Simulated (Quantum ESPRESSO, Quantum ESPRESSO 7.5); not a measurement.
## In2Se2, 2 layers, AA' stacking, stepped through biaxial strain

Wanted: a table for In2Se2, 2 layers, AA' stacking against biaxial strain, and what can be fitted to it.

Program: Quantum ESPRESSO 7.5. Level of theory: plane-wave DFT, PBE, GBRV ultrasoft pseudopotentials (geometry by pw.x at PBE-D3(BJ), GBRV ultrasoft). Results are calculated unless marked as measured.

**1. Set-up**

The cell holds 8 atoms: 4 Se and 4 In. Its edges and angles: a = 4.134 Å, b = 4.134 Å, c = 28.486 Å, α = 90.0°, β = 90.0°, γ = 120.0°. It derives from In2Se2. Vacuum lies along c.

Structure file:

```cif
data_structure
_symmetry_space_group_name_H-M 'P 1'
_symmetry_Int_Tables_number 1
_cell_length_a 4.1340
_cell_length_b 4.1340
_cell_length_c 28.4858
_cell_angle_alpha 90.000
_cell_angle_beta 90.000
_cell_angle_gamma 120.000
_cell_volume 421.60
loop_
_atom_site_label
_atom_site_type_symbol
_atom_site_fract_x
_atom_site_fract_y
_atom_site_fract_z
_atom_site_occupancy
Se1 Se 0.33333 0.66667 0.26329 1
In2 In 0.00000 0.00000 0.30371 1
In3 In 0.00000 0.00000 0.40341 1
Se4 Se 0.33333 0.66667 0.44383 1
Se5 Se 0.00000 0.00000 0.55617 1
In6 In 0.33333 0.66667 0.59659 1
In7 In 0.33333 0.66667 0.69629 1
Se8 Se 0.00000 0.00000 0.73671 1
```

Set-up: Cell and atoms are first relaxed with a D3(BJ) correction; each strained cell is then held and the atoms relax in it. A periodic run with 15 Å of vacuum in the starting cell gives the vacuum levels, and bands follow along a path.

Members -2, -1, 0, 1 and 2 took the same steps and show in the table alone.

**2. Relaxing cell and ions of the reference**

What the set-up leaves free in this member is relaxed.

File ref.relax.in:

```
&control
  prefix = 'ref.relax'
  outdir = './out'
  pseudo_dir = './pseudo'
  nstep = 80
  forc_conv_thr = 0.0004
  calculation = 'vc-relax'
  etot_conv_thr = 1e-06
/
&system
  ibrav = 0
  nat = 8
  ntyp = 2
  ecutwfc = 50
  ecutrho = 250
  vdw_corr = 'grimme-d3'
  dftd3_version = 4
  occupations = 'smearing'
  smearing = 'fd'
  degauss = 0.004
/
&electrons
  conv_thr = 1e-09
  mixing_beta = 0.4
  electron_maxstep = 120
  mixing_mode = 'plain'
/
&ions
/
&cell
  cell_dofree = '2Dxy'
  press_conv_thr = 0.3
/
ATOMIC_SPECIES
  Se  78.9710  se_pbe_v1.uspp.F.UPF
  In  114.8180  in_pbe_v1.4.uspp.F.UPF
CELL_PARAMETERS angstrom
  4.13400000000000 0.00000000000000 0.00000000000000
  -2.06700000000000 3.58014901924487 0.00000000000000
  0.00000000000000 0.00000000000000 28.48581892826889
ATOMIC_POSITIONS crystal
  Se  0.333333333300 0.666666666700 0.263288902414
  In  0.000000000000 0.000000000000 0.303710936093
  In  0.000000000000 0.000000000000 0.403409667140
  Se  0.333333333300 0.666666666700 0.443831700818
  Se  0.000000000000 0.000000000000 0.556168299182
  In  0.333333333300 0.666666666700 0.596590332860
  In  0.333333333300 0.666666666700 0.696289063907
  Se  0.000000000000 0.000000000000 0.736711097586
K_POINTS automatic
  12 12 1 0 0 0
```

Command:

```sh
$ OMP_NUM_THREADS=1 mpirun -n 4 pw.x -nk 4 -in ref.relax.in > ref.relax.out
```

The log of the run:

```text
Program PWSCF v.7.5 starts
[citation notice left out]

     Parallel version (MPI & OpenMP), running on       4 processor cores
     Number of MPI processes:                 4
     Threads/MPI process:                     1

     MPI processes distributed on     1 nodes
[...]
Current dimensions of program PWSCF are:
     Max number of different atomic species (ntypx) = 10
     Max number of k-points (npk) =  40000
     Max angular momentum in pseudopotentials (lmaxx) =  4
     Message from routine setup:
     using ibrav=0 with symmetry is DISCOURAGED, use correct ibrav instead

     K-points division:     npool     =       4
     Subspace diagonalization in iterative solution of the eigenvalue problem:
     a serial algorithm will be used

     G-vector sticks info
     --------------------
     sticks:   dense  smooth     PW     G-vecs:    dense   smooth      PW
     Sum        1045     847    253               189907   136221   21215

     Using Slab Decomposition

     bravais-lattice index     =            0
     lattice parameter (alat)  =       7.8121  a.u.
     unit-cell volume          =    2845.0957 (a.u.)^3
     number of atoms/cell      =            8
     number of atomic types    =            2
     number of electrons       =        76.00
     number of Kohn-Sham states=           46
     kinetic-energy cutoff     =      50.0000  Ry
     charge density cutoff     =     250.0000  Ry
     scf convergence threshold =      1.0E-09
     mixing beta               =       0.4000
     number of iterations used =            8  plain     mixing
     energy convergence thresh.=      1.0E-06
     force convergence thresh. =      4.0E-04
     press convergence thresh. =      3.0E-01
     Exchange-correlation=  SLA  PW   PBX  PBC
                           (   1   4   3   4   0   0   0)
     nstep                     =           80

     celldm(1)=   7.812128  celldm(2)=   0.000000  celldm(3)=   0.000000
     celldm(4)=   0.000000  celldm(5)=   0.000000  celldm(6)=   0.000000

     crystal axes: (cart. coord. in units of alat)
               a(1) = (   1.000000   0.000000   0.000000 )
               a(2) = (  -0.500000   0.866025   0.000000 )
               a(3) = (   0.000000   0.000000   6.890619 )

     reciprocal axes: (cart. coord. in units 2 pi/alat)
               b(1) = (  1.000000  0.577350 -0.000000 )
               b(2) = (  0.000000  1.154701  0.000000 )
               b(3) = (  0.000000 -0.000000  0.145125 )

     PseudoPot. # 1 for Se read from file:
     ./pseudo/se_pbe_v1.uspp.F.UPF
     Pseudo is Ultrasoft + core correction, Zval =  6.0
     Generated by new atomic code, or converted to UPF format
     Using radial grid of  877 points,  6 beta functions with:
                l(1) =   0
                l(2) =   0
                l(3) =   1
                l(4) =   1
                l(5) =   2
                l(6) =   2
     Q(r) pseudized with  8 coefficients,  rinner =    1.300   1.300   1.300
                                                       1.300   1.300

     PseudoPot. # 2 for In read from file:
     ./pseudo/in_pbe_v1.4.uspp.F.UPF
     Pseudo is Ultrasoft + core correction, Zval = 13.0
     Generated by new atomic code, or converted to UPF format
     Using radial grid of  889 points,  6 beta functions with:
                l(1) =   0
                l(2) =   0
                l(3) =   1
                l(4) =   1
                l(5) =   2
                l(6) =   2
     Q(r) pseudized with  6 coefficients,  rinner =    1.400   1.400   1.400
                                                       1.400   1.400

     atomic species   valence    mass     pseudopotential
     Se                6.00    78.97100     Se( 1.00)
     In               13.00   114.81800     In( 1.00)

     12 Sym. Ops., with inversion, found ( 6 have fractional translation)

   Cartesian axes

     site n.     atom                  positions (alat units)
         1        Se     tau(   1) = (  -0.0000000   0.5773503   1.8142235  )
         2        In     tau(   2) = (   0.0000000   0.0000000   2.0927563  )
         3        In     tau(   3) = (   0.0000000   0.0000000   2.7797423  )
         4        Se     tau(   4) = (  -0.0000000   0.5773503   3.0582751  )
         5        Se     tau(   5) = (   0.0000000   0.0000000   3.8323438  )
         6        In     tau(   6) = (  -0.0000000   0.5773503   4.1108767  )
         7        In     tau(   7) = (  -0.0000000   0.5773503   4.7978627  )
         8        Se     tau(   8) = (   0.0000000   0.0000000   5.0763955  )

     --------------------------------------------
     DFT-D3 Dispersion Correction (3-body terms):
     --------------------------------------------
       Reference C6 values for interpolation:

         atom   Coordination number   C6
         Se         0.000           427.35
         Se         0.990           427.57
         Se         1.981           421.05
         In         0.000          1515.48
         In         0.963          1357.98
         In         1.938           855.83
         In         2.935           621.66

       Values used:

         atom   Coordination number  R0_AB[au]  C6      C8
         Se         2.973            3.332    421.05  29958.36
         In         4.263            4.027    621.66  91928.86
         In         4.283            4.027    621.66  91928.86
         Se         3.034            3.332    421.05  29958.36
         Se         3.034            3.332    421.05  29958.36
         In         4.283            4.027    621.66  91928.86
         In         4.263            4.027    621.66  91928.86
         Se         2.973            3.332    421.05  29958.36

         Molecular C6 ( Ry / a.u.^6 ) =     33018.83

     number of k points=    19  Fermi-Dirac smearing, width (Ry)=  0.0040
                       cart. coord. in units 2pi/alat
        k(    1) = (   0.0000000   0.0000000   0.0000000), wk =   0.0138889
        k(    2) = (   0.0000000   0.0962250   0.0000000), wk =   0.0833333
        k(    3) = (   0.0000000   0.1924501   0.0000000), wk =   0.0833333
        k(    4) = (   0.0000000   0.2886751   0.0000000), wk =   0.0833333
        k(    5) = (   0.0000000   0.3849002   0.0000000), wk =   0.0833333
        k(    6) = (   0.0000000   0.4811252   0.0000000), wk =   0.0833333
        k(    7) = (   0.0000000  -0.5773503   0.0000000), wk =   0.0416667
        k(    8) = (   0.0833333   0.1443376   0.0000000), wk =   0.0833333
        k(    9) = (   0.0833333   0.2405626   0.0000000), wk =   0.1666667
[...]
smearing contrib. (-TS)   =      -0.00000685 Ry
     internal energy E=F+TS    =    -708.77136549 Ry

     The total energy is F=E-TS. E is the sum of the following terms:
     one-electron contribution =   -2688.13535410 Ry
     hartree contribution      =    1379.07141041 Ry
     xc contribution           =    -269.92348942 Ry
     ewald contribution        =     870.35680829 Ry
     DFT-D3 Dispersion         =      -0.14074066 Ry

     convergence has been achieved in   9 iterations

     negative rho (up, down):  5.830E-04 0.000E+00

     Forces acting on atoms (cartesian axes, Ry/au):

     atom    1 type  1   force =    -0.00000000   -0.00000000   -0.00859314
     atom    2 type  2   force =     0.00000000    0.00000000    0.00561713
     atom    3 type  2   force =     0.00000000   -0.00000000   -0.00442496
     atom    4 type  1   force =     0.00000000    0.00000000    0.00922061
     atom    5 type  1   force =    -0.00000000   -0.00000000   -0.00922061
     atom    6 type  2   force =    -0.00000000   -0.00000000    0.00442496
     atom    7 type  2   force =     0.00000000    0.00000000   -0.00561713
     atom    8 type  1   force =    -0.00000000   -0.00000000    0.00859314

     Total force =     0.020494     Total SCF correction =     0.000054

     Computing stress (Cartesian axis) and pressure

     negative rho (up, down):  5.830E-04 0.000E+00
          total   stress  (Ry/bohr**3)                   (kbar)     P=       -2.84
  -0.00004403   0.00000000   0.00000000           -6.48        0.00        0.00
  -0.00000000  -0.00004403   0.00000000           -0.00       -6.48        0.00
   0.00000000   0.00000000   0.00003020            0.00        0.00        4.44

     Energy error            =      2.3E-03 Ry
     Gradient error          =      9.2E-03 Ry/Bohr
     Cell gradient error     =      6.5E+00 kbar

     number of scf cycles    =   3
     number of bfgs steps    =   2

     enthalpy           old  =    -708.7690316788 Ry
     enthalpy           new  =    -708.7713723387 Ry

     CASE: enthalpy          _new < enthalpy          _old

     new trust radius        =       0.0374370368 bohr
     new conv_thr            =       0.0000000002 Ry

     new unit-cell volume =   2819.23802 a.u.^3 (   417.76797 Ang^3 )
     density =      3.08108 g/cm^3

CELL_PARAMETERS (angstrom)
   4.115171134  -0.000000000   0.000000000
  -2.057585567   3.563842743   0.000000000
   0.000000000   0.000000000  28.485818928

ATOMIC_POSITIONS (crystal)
Se               0.3333333333        0.6666666667        0.2618663429
In              -0.0000000000       -0.0000000000        0.3052606414
In               0.0000000000        0.0000000000        0.4020165785
Se               0.3333333333        0.6666666667        0.4453245075
Se              -0.0000000000       -0.0000000000        0.5546754925
In               0.3333333333        0.6666666667        0.5979834215
In               0.3333333333        0.6666666667        0.6947393586
Se              -0.0000000000        0.0000000000        0.7381336571

[...]
NEW-OLD atomic charge density approx. for the potential
     New effective cutoffs (rho, wfc):  252.22   50.45

     negative rho (up, down):  5.754E-04 0.000E+00

     total cpu time spent up to now is      288.3 secs

     per-process dynamical memory:   239.2 Mb

[...]
!    total energy              =    -708.77297916 Ry
[...]
Total force =     0.015521     Total SCF correction =     0.000042
[...]
number of bfgs steps    =   3
[...]
new trust radius        =       0.0276869889 bohr
[...]
!    total energy              =    -708.77375719 Ry
[...]
Total force =     0.019240     Total SCF correction =     0.000021
[...]
number of bfgs steps    =   4
[...]
new trust radius        =       0.0304556878 bohr
[...]
!    total energy              =    -708.77746994 Ry
[...]
Total force =     0.003771     Total SCF correction =     0.000019
[...]
number of bfgs steps    =  21
[...]
new trust radius        =       0.0249879979 bohr
[...]
Self-consistent Calculation

     iteration #  1     ecut=    50.00 Ry     beta= 0.40
     Davidson diagonalization with overlap
     ethr =  1.00E-06,  avg # of iterations =  9.3

     negative rho (up, down):  3.972E-04 0.000E+00

     total cpu time spent up to now is     1908.1 secs

     total energy              =    -708.76748671 Ry
     estimated scf accuracy    <       0.01916618 Ry

[...]
iteration # 10     ecut=    50.00 Ry     beta= 0.40
[...]
negative rho (up, down):  3.980E-04 0.000E+00

[...]
End of self-consistent calculation

          k = 0.0000 0.0000 0.0000 ( 16975 PWs)   bands (ev):

   -13.2889 -13.2885 -13.1024 -13.1024 -13.1021 -13.1021 -13.0212 -13.0212
   -13.0212 -13.0212 -13.0059 -13.0059 -13.0059 -13.0059 -12.8343 -12.8343
   -12.8342 -12.8342 -12.8051 -12.8026 -11.9219 -11.7364 -11.6779 -11.5826
    -4.7195  -4.5482  -2.5438  -2.1153   0.1495   0.1495   0.2879   0.3023
     0.3023   0.3344   0.3344   0.3856   0.3856   1.0016   2.1336   2.8207
     3.5828   3.6086   5.7352   5.7352   5.8092   5.8092

          k = 0.0000 0.0987 0.0000 ( 16983 PWs)   bands (ev):

   -13.2883 -13.2879 -13.1272 -13.1251 -13.1014 -13.1011 -13.0438 -13.0424
   -13.0171 -13.0171 -13.0121 -13.0121 -13.0017 -13.0017 -12.8555 -12.8540
   -12.8349 -12.8348 -12.7768 -12.7765 -11.8488 -11.6675 -11.6106 -11.5183
    -4.6756  -4.5187  -2.5335  -2.1804  -0.2802  -0.1527  -0.0753  -0.0398
     0.0586   0.2191   0.2551   0.3157   0.5104   1.0581   2.5506   3.0677
     3.9544   3.9640   5.3345   5.4335   5.8099   5.8723

          k = 0.0000 0.1974 0.0000 ( 16951 PWs)   bands (ev):

   -13.2898 -13.2897 -13.1828 -13.1769 -13.1065 -13.1029 -13.0996 -13.0993
   -13.0184 -13.0183 -13.0058 -13.0057 -12.9897 -12.9897 -12.8735 -12.8722
   -12.8365 -12.8364 -12.7428 -12.7424 -11.6520 -11.4806 -11.4277 -11.3432
    -4.5638  -4.4556  -2.5596  -2.4390  -1.1229  -0.8712  -0.7729  -0.4762
    -0.1680   0.0053   0.0529   0.1319   0.5844   1.0137   3.1621   3.4132
     4.1615   4.3216   5.0729   5.2043   5.9680   5.9831

          k = 0.0000 0.2961 0.0000 ( 16971 PWs)   bands (ev):

   -13.3101 -13.3076 -13.2257 -13.2200 -13.1770 -13.1729 -13.0989 -13.0986
   -13.0253 -13.0253 -12.9892 -12.9892 -12.9724 -12.9724 -12.8849 -12.8839
   -12.8385 -12.8383 -12.7140 -12.7137 -11.3784 -11.2212 -11.1728 -11.1005
    -4.4606  -4.4389  -2.9374  -2.8212  -1.8364  -1.4981  -1.1996  -0.6566
    -0.4411  -0.2594  -0.1964  -0.1014   0.5849   0.7740   3.4260   3.4486
     3.5859   3.8343   5.4409   5.5123   5.6616   5.8174

          k = 0.0000 0.3948 0.0000 ( 16967 PWs)   bands (ev):

   -13.3519 -13.3475 -13.2410 -13.2337 -13.2310 -13.2303 -13.0995 -13.0993
   -13.0320 -13.0319 -12.9717 -12.9716 -12.9547 -12.9546 -12.8928 -12.8922
   -12.8402 -12.8400 -12.6913 -12.6912 -11.0846 -10.9481 -10.9030 -10.8482
    -4.5657  -4.4917  -3.5025  -3.3538  -2.1659  -1.7716  -1.2007  -0.6846
    -0.6581  -0.4994  -0.4218  -0.3165   0.3292   0.4298   3.0749   3.2176
     3.4107   3.4844   5.1335   5.4173   5.5189   5.6912

          k = 0.0000 0.4935 0.0000 ( 16978 PWs)   bands (ev):

   -13.3852 -13.3815 -13.2749 -13.2713 -13.2335 -13.2324 -13.1006 -13.1003
   -13.0367 -13.0366 -12.9584 -12.9584 -12.9415 -12.9415 -12.8979 -12.8976
   -12.8412 -12.8410 -12.6766 -12.6765 -10.8433 -10.7363 -10.6898 -10.6553
    -4.7616  -4.6701  -3.9312  -3.8199  -2.0967  -1.7179  -1.0349  -0.8488
    -0.6625  -0.6480  -0.5748  -0.4640  -0.1573   0.1311   2.8931   2.9487
     3.2511   3.3300   4.9476   5.1445   5.3433   5.4952

[...]
3.3731   3.4535   5.0655   5.2354   5.2706   5.5969
[key lines of the parts left out:]
total energy              =    -708.77749024 Ry
the Fermi energy is     1.6665 ev
convergence has been achieved in  10 iterations
```

Run time: 40 min. Hardware: 4 MPI ranks of Arm Neoverse V2, shared host; peak memory 1.6 GiB.

The steps of the relaxation (22 of 27):

| step | energy less that of the first step (eV) | largest force (eV/Å) | volume (Å³) |
| --- | --- | --- | --- |
| 1 | 0.0000 | 0.6252 | 421.60 |
| 2 | -0.0413 | 0.3995 | 421.34 |
| 3 | -0.0732 | 0.2371 | 420.36 |
| 5 | -0.1056 | 0.2516 | 415.59 |
| 6 | -0.1174 | 0.2561 | 413.21 |
| 7 | -0.1332 | 0.2219 | 409.64 |
| 8 | -0.1491 | 0.1430 | 404.32 |
| 10 | -0.1538 | 0.0429 | 400.51 |
| 11 | -0.1542 | 0.0414 | 400.71 |
| 12 | -0.1547 | 0.0346 | 401.01 |
| 13 | -0.1551 | 0.0215 | 401.36 |
| 15 | -0.1552 | 0.0127 | 401.51 |
| 16 | -0.1552 | 0.0141 | 401.49 |
| 17 | -0.1552 | 0.0173 | 401.45 |
| 18 | -0.1553 | 0.0235 | 401.39 |
| 20 | -0.1556 | 0.0401 | 401.20 |
| 21 | -0.1558 | 0.0470 | 401.04 |
| 22 | -0.1561 | 0.0491 | 400.84 |
| 23 | -0.1564 | 0.0382 | 400.65 |
| 25 | -0.1566 | 0.0049 | 400.71 |
| 26 | -0.1566 | 0.0012 | 400.74 |
| 27 | -0.1551 | 0.0020 | 400.74 |

| cell as run | before | after | change |
| --- | --- | --- | --- |
| a (Å) | 4.134 | 4.030 | -2.5 % |
| b (Å) | 4.134 | 4.030 | -2.5 % |

The atoms that moved most (Å, along periodic axes as changes of fractional coordinates times the final cell, across vacuum about the mean position):

| atom | dx | dy | dz | length |
| --- | --- | --- | --- | --- |
| Se8 | 0.000 | 0.000 | 0.157 | 0.157 |
| Se1 | 0.000 | 0.000 | -0.157 | 0.157 |
| Se5 | 0.000 | 0.000 | -0.076 | 0.076 |
| Se4 | 0.000 | 0.000 | 0.076 | 0.076 |
| In6 | 0.000 | 0.000 | 0.062 | 0.062 |
| In3 | 0.000 | 0.000 | -0.062 | 0.062 |
| In7 | 0.000 | 0.000 | 0.016 | 0.016 |
| In2 | 0.000 | 0.000 | -0.016 | 0.016 |

 The last row is no step: it is a fresh SCF in the final cell with a new plane-wave basis, +2 meV from the row before.

Numbers from this step:

```
free energy  : -9643.4077 eV
Fermi energy : 1.669 eV
```

[end of part 1 of 7]

[Logs are printed without paths, hosts, clocks, repeated set-up lines and the standing remarks that a program may print on its own settings, such as how far it seeks lower states.]

[Hosts, paths, dates, database ids (printed as entryN), source tags and the programs' standing remarks are cut or masked in the printed files.]

[Maps of the electrostatic potential energy from the unnamed code leave out the sawtooth potential of an applied field or a dipole correction, so their vacuum need not be flat; planar profiles and work functions include it.]
